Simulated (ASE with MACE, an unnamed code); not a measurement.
# Which site? a vacancy of W in Σ17 (530)[001] symmetric tilt boundary in W (76 atoms)

At which site of Σ17 (530)[001] symmetric tilt boundary in W (76 atoms) does a vacancy of W cost least, and what about the site decides it?

Method: Kohn-Sham DFT, PBE, PAW (set soft_2), plane waves, in the unnamed code.

## (1) The structure

The cell holds 76 atoms: 76 W. Cell: a = 6.370 Å, b = 9.421 Å, c = 21.848 Å, α = 90.0°, β = 90.0°, γ = 99.7°. It derives from W. Two grains of W, one the mirror image of the other in the boundary plane, two boundaries a cell; of 6 trial joints (lateral shifts, openings, close atoms taken out) the lowest after a short relaxation with the MACE-MP-0b2 potential was kept (shift [0.0, 0.5] of the surface cell, opening 0.97 Å, one of each pair under 1.93 Å removed), then its atoms and the cell's length along the normal were relaxed with that potential. Lattice constants are starting values near those of PBE. Regions: lower grain, 38 atoms (38 W); upper grain, 38 atoms (38 W).

What the set-up can't give: No spin–orbit coupling is included, so levels derived from the heavy atoms are approximate.

## (2) Single point at the start

A single point comes first, to see the forces before anything moves.

Contents of input.yaml:

```yaml
crystal:
  lattice:
    - [6.37, 0.0, 0.0]
    - [-1.5925, 9.28579, 0.0]
    - [0.0, 0.0, 21.84785]
  atoms:
    - { symbol: W, position: [0.26157, 0.82165, 0.00325] }
    - { symbol: W, position: [0.44476, 0.57562, 0.00514] }
    - { symbol: W, position: [0.04469, 0.32653, 0.05443] }
    - { symbol: W, position: [0.24467, 0.08039, 0.06139] }
    - { symbol: W, position: [0.49654, 0.8367, 0.10507] }
    - { symbol: W, position: [0.16603, 0.59482, 0.11605] }
    - { symbol: W, position: [0.30251, 0.35603, 0.15532] }
    - { symbol: W, position: [0.01148, 0.12136, 0.17266] }
    - { symbol: W, position: [0.25117, 0.88077, 0.20364] }
    - { symbol: W, position: [0.41175, 0.64705, 0.22762] }
    - { symbol: W, position: [0.07233, 0.41334, 0.25163] }
    - { symbol: W, position: [0.31204, 0.17276, 0.2826] }
    - { symbol: W, position: [0.52103, 0.93808, 0.29994] }
    - { symbol: W, position: [0.15753, 0.6993, 0.33921] }
    - { symbol: W, position: [0.32701, 0.45742, 0.35019] }
    - { symbol: W, position: [0.07888, 0.21371, 0.39386] }
    - { symbol: W, position: [0.27885, 0.96761, 0.40083] }
    - { symbol: W, position: [0.37874, 0.7185, 0.4501] }
    - { symbol: W, position: [0.06193, 0.47246, 0.452] }
    - { symbol: W, position: [0.26157, 0.32165, 0.952] }
    - { symbol: W, position: [0.44476, 0.07562, 0.95011] }
    - { symbol: W, position: [0.04469, 0.82653, 0.90083] }
    - { symbol: W, position: [0.24467, 0.58039, 0.89387] }
    - { symbol: W, position: [0.49655, 0.3367, 0.85019] }
    - { symbol: W, position: [0.16603, 0.09482, 0.8392] }
    - { symbol: W, position: [0.30251, 0.85603, 0.79993] }
    - { symbol: W, position: [0.01148, 0.62136, 0.7826] }
    - { symbol: W, position: [0.25117, 0.38077, 0.75162] }
    - { symbol: W, position: [0.41175, 0.14705, 0.72763] }
    - { symbol: W, position: [0.07233, 0.91334, 0.70363] }
    - { symbol: W, position: [0.31204, 0.67276, 0.67265] }
    - { symbol: W, position: [0.52103, 0.43807, 0.65532] }
    - { symbol: W, position: [0.15753, 0.1993, 0.61604] }
    - { symbol: W, position: [0.32701, 0.95742, 0.60507] }
    - { symbol: W, position: [0.07888, 0.71371, 0.56139] }
    - { symbol: W, position: [0.27885, 0.46761, 0.55442] }
    - { symbol: W, position: [0.37874, 0.2185, 0.50515] }
    - { symbol: W, position: [0.06193, 0.97246, 0.50325] }
    - { symbol: W, position: [0.76157, 0.82165, 0.00325] }
    - { symbol: W, position: [0.94476, 0.57562, 0.00514] }
    - { symbol: W, position: [0.54469, 0.32653, 0.05443] }
    - { symbol: W, position: [0.74467, 0.08039, 0.06139] }
    - { symbol: W, position: [0.99654, 0.8367, 0.10507] }
    - { symbol: W, position: [0.66603, 0.59482, 0.11605] }
    - { symbol: W, position: [0.80251, 0.35603, 0.15532] }
    - { symbol: W, position: [0.51148, 0.12136, 0.17266] }
    - { symbol: W, position: [0.75117, 0.88077, 0.20364] }
    - { symbol: W, position: [0.91175, 0.64705, 0.22762] }
    - { symbol: W, position: [0.57233, 0.41334, 0.25162] }
    - { symbol: W, position: [0.81204, 0.17276, 0.2826] }
    - { symbol: W, position: [0.02103, 0.93807, 0.29994] }
    - { symbol: W, position: [0.65753, 0.6993, 0.33921] }
    - { symbol: W, position: [0.827, 0.45742, 0.35019] }
    - { symbol: W, position: [0.57888, 0.21371, 0.39386] }
    - { symbol: W, position: [0.77885, 0.96761, 0.40083] }
    - { symbol: W, position: [0.87875, 0.71851, 0.4501] }
    - { symbol: W, position: [0.56193, 0.47246, 0.452] }
    - { symbol: W, position: [0.76157, 0.32165, 0.952] }
    - { symbol: W, position: [0.94476, 0.07562, 0.95011] }
    - { symbol: W, position: [0.54469, 0.82653, 0.90083] }
    - { symbol: W, position: [0.74467, 0.58039, 0.89386] }
    - { symbol: W, position: [0.99654, 0.3367, 0.85019] }
    - { symbol: W, position: [0.66603, 0.09482, 0.8392] }
    - { symbol: W, position: [0.80251, 0.85604, 0.79993] }
    - { symbol: W, position: [0.51148, 0.62136, 0.7826] }
    - { symbol: W, position: [0.75117, 0.38077, 0.75162] }
    - { symbol: W, position: [0.91176, 0.14705, 0.72763] }
    - { symbol: W, position: [0.57233, 0.91334, 0.70363] }
    - { symbol: W, position: [0.81204, 0.67276, 0.67266] }
    - { symbol: W, position: [0.02103, 0.43808, 0.65532] }
    - { symbol: W, position: [0.65753, 0.1993, 0.61604] }
    - { symbol: W, position: [0.827, 0.95742, 0.60507] }
    - { symbol: W, position: [0.57887, 0.71371, 0.56139] }
    - { symbol: W, position: [0.77885, 0.46761, 0.55442] }
    - { symbol: W, position: [0.87875, 0.21851, 0.50515] }
    - { symbol: W, position: [0.56193, 0.97246, 0.50325] }
kpoints:
  mp_grid: { grid: [3, 2, 1] }
hamiltonian:
  xc: pbe
scf:
  occupations: { method: fermi_dirac, width: 0.1 }
output:
  forces: true
```

Started as:

```bash
dft run input.yaml --threads 6 --pin off --max-ram 102400MiB --backend cuda --events-out ev --progress --plain --runs-dir out
```

Numbers of over 12 decimals in the logs are rounded to 6 here.

The log of the run:

```text
Warning: the atoms were moved onto the symmetric positions of the space group found under crystal.symmetry.tolerance 1.0e-5 (fractional; no operation is sought that the atoms, as they stand in a round, miss by more than twice it, and no atom is moved by as much as it), and the run uses the moved positions. [...]
[...]
Pseudopotentials: kind: paw
Pseudopotential: W, paw, valence charge 14, recommended cutoff 420 eV (normal), W.paw
[... 5 lines on functional and potentials left out ...]
device memory: the entry about to start is reckoned to put 22.6 GiB on a device that reports 78.5 GiB free
GPU FFT provider: cuFFT
GPU libraries: cuBLAS 13.8.2, cuFFT 12.4.0, cuSOLVER 12.3.4
Crystal: 76 atoms, lattice volume = 1292.311 Å³
Basis set: ecut = 420 eV, 25311 PW (Γ), exchange–correlation on 90×128×300 points (8 copies of the dense FFT grid, shifted against one another)
Bands: 639, of which v1, the nominal top of the filled ones, is band 532 counted from 1 (531 counted from 0)
Symmetry: 4 space group operations
Space group: Pc (ITA 7), of the structure as read, at distance tolerance 1.1e-4 Å
k-points: 4 of 6 (time reversal used)
[... 3 lines on functional and potentials left out ...]
Initial density: superposition of atomic densities (neutral atoms: chi_scale 0, normalization atom), corrected by the library's trained network
Initial wavefunctions: pseudopotential atomic-orbital guess
GPU buffer pool allocated for 432000 grid points (all kernels)
GPU transforms: local potential and band sums: pruned to the plane-wave sphere, on 45×64×150
[...]
SCF iter   1: F=—  HF=-789220.812219 eV  |F-HF|=—  |Δ(HF+E_count)|=         —  Δρ=6.07e-3  dr2=2.72e0  ethr=1.77e-3  ⟨swp⟩=4.0  Hψ=9382  notcnv=0
preconditioner: auto → Kerker (q_TF=auto, 2.641 Å⁻¹)  [metal: Δε(μ)=0.004 eV  Ē_g=4.649 eV  σ=0.100 eV  W_gap=0.01  n_scr=386 (ndim 8)  ℏωp=22.1 eV  f_vac=0.000  D(μ)=53.34/eV (n_scr^D=446)]
[...]
SCF iter   6: F=—  HF=-789220.684002 eV  |F-HF|=—  |Δ(HF+E_count)|=   6.43e-3  Δρ=4.50e-6  dr2=2.72e-7  ethr=6.86e-10  ⟨swp⟩=2.0  Hψ=3558  notcnv=0
SCF iter   7: F=-789220.684002 eV  HF=-789220.684002 eV  |F-HF|=3.14e-9  |Δ(HF+E_count)|=   1.12e-8  Δρ=8.29e-7  dr2=8.76e-9  ethr=9.40e-12  ⟨swp⟩=4.0  Hψ=7480  notcnv=0
SCF 1 converged in 7 iterations: F = -789220.684002 eV  dr2 = 8.76e-9
[...]
SCF converged after 7 iterations
Free energy (F): -789220.684002 eV
Harris-Foulkes:  -789220.684002 eV  (|F-HF|=3.14e-9)
Internal energy: -789218.902882 eV  (E = F + TS)
E sigma→0 (E₀):  -789219.793442 eV
Entropy (-TS):   -1.781120 eV (-23.436 meV/atom)
Fermi energy:    20.684595 eV
--- Per-component energies (eV) ---
[...]
Σ components = -789220.684002   (vs F -789220.684002, Δ=0.00e0)
--- Forces (eV/Å), atoms counted from 1 ---
  atom   1  W     -0.02092384    -0.94361090    -0.19088084
  atom   2  W      0.14057647     0.40474851     0.46114783
  atom   3  W      0.11673904    -0.69714114    -0.36230138
  atom   4  W     -0.34986297     0.61284361     1.10566141
[...]
atom  76  W      0.02241418     0.94334550    -0.19038312
  max |Σ_I F_I| component: 9.06e-7 eV/Å
```

Wall time 5.3 s (1 × NVIDIA H100 80GB HBM3 with 6 threads of AMD EPYC 7R13 (Zen 3), shared host); peak memory 1.3 GiB.

The column dr2 measures how far the density is from self-consistency, as an energy; F and HF (Harris–Foulkes) agree once it is small.

That memory is the host's; the program planned 22.6 GiB on the GPU.

The program notes that positions were snapped to a detected symmetry.

The r.m.s. force at the start is 0.60 eV/Å.

## (3) Relaxation

With the cell held, the atoms are moved downhill towards a nearby minimum.

Contents of input.yaml:

```yaml
crystal:
  lattice:
    - [6.37, 0.0, 0.0]
    - [-1.5925, 9.28579, 0.0]
    - [0.0, 0.0, 21.84785]
  atoms:
    [... the 76 atom lines of step 2 ...]
kpoints:
  mp_grid: { grid: [3, 2, 1] }
hamiltonian:
  xc: pbe
scf:
  occupations: { method: fermi_dirac, width: 0.1 }
output:
  forces: true
relax:
  f_tol: 0.05
  max_steps: 150
```

The log of the run:

```text
[...]
GPU FFT provider: cuFFT
GPU libraries: cuBLAS 13.8.2, cuFFT 12.4.0, cuSOLVER 12.3.4
Crystal: 76 atoms, lattice volume = 1292.311 Å³
Basis set: ecut = 420 eV, 25311 PW (Γ), exchange–correlation on 90×128×300 points (8 copies of the dense FFT grid, shifted against one another)
Bands: 639, of which v1, the nominal top of the filled ones, is band 532 counted from 1 (531 counted from 0)
Symmetry: 4 space group operations
[...]
k-points: 4 of 6 (time reversal used)
[...]
GPU buffer pool allocated for 432000 grid points (all kernels)
[...]
SCF iter   1: F=—  HF=-789220.812219 eV  |F-HF|=—  |Δ(HF+E_count)|=         —  Δρ=6.07e-3  dr2=2.72e0  ethr=1.77e-3  ⟨swp⟩=4.0  Hψ=9382  notcnv=0
[...]
SCF iter   6: F=-789220.684001 eV  HF=-789220.684002 eV  |F-HF|=1.11e-7  |Δ(HF+E_count)|=   9.40e-7  Δρ=4.47e-6  dr2=2.72e-7  ethr=6.88e-10  ⟨swp⟩=1.2  Hψ=6133  notcnv=0
SCF 1 converged in 6 iterations: F = -789220.684001 eV  dr2 = 2.72e-7
[...]
relax step   1: F+E_penalty+E_count = -789220.68400148 eV  Δ(F+E_penalty+E_count) = +0.000e0 eV  max|allowed force component| = 1.251e0 eV/Å  Δτ_max = 0.0000 Å  (6 SCF iters, dr2 threshold 6.25e-5 eV, accepted)
[...]
relax step   2: F+E_penalty+E_count = -789225.52617761 eV  Δ(F+E_penalty+E_count) = -4.842e0 eV  max|allowed force component| = 8.407e-1 eV/Å  Δτ_max = 0.1949 Å  (6 SCF iters, dr2 threshold 9.78e-5 eV, accepted)
[...]
relax step   3: F+E_penalty+E_count = -789227.37757934 eV  Δ(F+E_penalty+E_count) = -1.851e0 eV  max|allowed force component| = 3.302e-1 eV/Å  Δτ_max = 0.1998 Å  (6 SCF iters, dr2 threshold 4.42e-5 eV, accepted)
[...]
relax step   4: F+E_penalty+E_count = -789227.90375607 eV  Δ(F+E_penalty+E_count) = -5.262e-1 eV  max|allowed force component| = 1.474e-1 eV/Å  Δτ_max = 0.1510 Å  (6 SCF iters, dr2 threshold 1.68e-5 eV, accepted)
[...]
relax step   5: F+E_penalty+E_count = -789227.96295145 eV  Δ(F+E_penalty+E_count) = -5.920e-2 eV  max|allowed force component| = 8.434e-2 eV/Å  Δτ_max = 0.0859 Å  (6 SCF iters, dr2 threshold 3.35e-6 eV, accepted)
[...]
relax step   6: F+E_penalty+E_count = -789227.97278363 eV  Δ(F+E_penalty+E_count) = -9.832e-3 eV  max|allowed force component| = 7.552e-2 eV/Å  Δτ_max = 0.0387 Å  (7 SCF iters, accepted)
[...]
relax step   7: F+E_penalty+E_count = -789227.98751073 eV  Δ(F+E_penalty+E_count) = -1.473e-2 eV  max|allowed force component| = 2.138e-2 eV/Å  Δτ_max = 0.0194 Å  (6 SCF iters, accepted)
SCF converged after 6 iterations
Free energy (F): -789227.987511 eV
[...]
Internal energy: -789226.542820 eV  (E = F + TS)
E sigma→0 (E₀):  -789227.265166 eV
Entropy (-TS):   -1.444690 eV (-19.009 meV/atom)
Fermi energy:    20.726051 eV
[...]
--- Forces (eV/Å), atoms counted from 1 ---
  atom   1  W      0.01188026     0.00737578     0.02030946
  atom   2  W     -0.00326388    -0.00472383    -0.00039591
  atom   3  W     -0.00886560     0.00174551     0.01470482
  atom   4  W     -0.01049215    -0.00039458    -0.00053600
  atom   5  W      0.00476244    -0.01164835    -0.00666984
  atom   6  W      0.00572525     0.00168160    -0.00723387
  atom   7  W      0.00060832     0.00184679     0.00579958
  atom   8  W      0.00621333    -0.00291029     0.00164897
  atom   9  W     -0.00644354     0.00250843     0.00727646
  atom  10  W      0.00005141     0.00003060    -0.00040081
  atom  11  W      0.00639061    -0.00283177    -0.00783461
  atom  12  W     -0.00628382     0.00313206    -0.00270878
  atom  13  W     -0.00053956    -0.00209203    -0.00587677
  atom  14  W     -0.00573451    -0.00135810     0.00671311
[...]
atom  75  W      0.00300024     0.00546734    -0.00046002
  atom  76  W     -0.01235660    -0.00737563     0.02137876
  max |Σ_I F_I| component: 1.89e-6 eV/Å
--- Relaxed structure (7 steps of the walk, 7 accepted, 0 SCFs on fresh bases) ---
  F+E_penalty+E_count = -789227.98751073 eV   max|allowed force component| = 2.138e-2 eV/Å
  atoms:
    - { symbol: W, position: [0.242087, 0.781194, 0.00353903] }
    - { symbol: W, position: [0.416204, 0.538818, 0.016321] }
    - { symbol: W, position: [0.049903, 0.292731, 0.053431] }
    - { symbol: W, position: [0.251708, 0.057012, 0.071273] }
[...]
- { symbol: W, position: [0.581442, 1.012921, 0.503536] }
```

Wall time 20 s (1 × NVIDIA H100 80GB HBM3 with 6 threads); peak memory 1.4 GiB.

That memory is the host's; the program planned 22.6 GiB on the GPU.

The relaxation converged after 7 steps, 7.30 eV below its start, with a largest force component of 0.021 eV/Å.

(Part 1 of 2 ends here.)

[Logs are printed without paths, hosts, clocks, repeated set-up lines and the standing remarks that a program may print on its own settings, such as how far it seeks lower states.]

[Hosts, paths, dates, database ids (printed as entryN), source tags and the programs' standing remarks are cut or masked in the printed files.]
